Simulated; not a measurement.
```json
{"subject": "YMg2Si2: relaxing a made-up structure", "lattice_ang": [[-2.0907, 2.0907, 5.79], [2.0907, -2.0907, 5.79], [2.0907, 2.0907, -5.79]], "atoms": [["Y", 1.0, 1.0, 0.0], ["Si", 0.6014, 0.6014, 0.0], ["Si", 0.3986, 0.3986, 0.0], ["Mg", 0.25, 0.75, 0.5], ["Mg", 0.75, 0.25, 0.5]], "method": "DFT, PBE, plane-wave PAW, files of the set soft_1, scalar-relativistic, no spin, cell and ions relaxed at zero pressure; PAW set soft_1 (and 1 further level or step)", "program": "unnamed code", "settings_of_one_run": "cutoff 420 eV, 9×9×9 k-mesh, Fermi-Dirac occupations, smearing width 0.05 eV, PAW set soft 1", "cost": "2 runs, 18 s in all on 4 threads of Arm Neoverse V2, shared host (the runs of this entry)", "notes": "Bands cross the Fermi level, so it is a metal or semimetal at this level. The electron count is odd, which forces that without spin polarisation or a larger cell.", "results": {"space_group_relaxed": "I4/mmm", "conventional_cell": "a = 4.181, b = 4.181, c = 11.580 Å; α = 90.0°, β = 90.0°, γ = 90.0°", "volume_per_atom": "20.25 Å³ (guess 19.55)"}}
```

[Logs are printed without paths, hosts, clocks, repeated set-up lines and the standing remarks that a program may print on its own settings, such as how far it seeks lower states.]

[Hosts, paths, dates, database ids (printed as entryN), source tags and the programs' standing remarks are cut or masked in the printed files.]
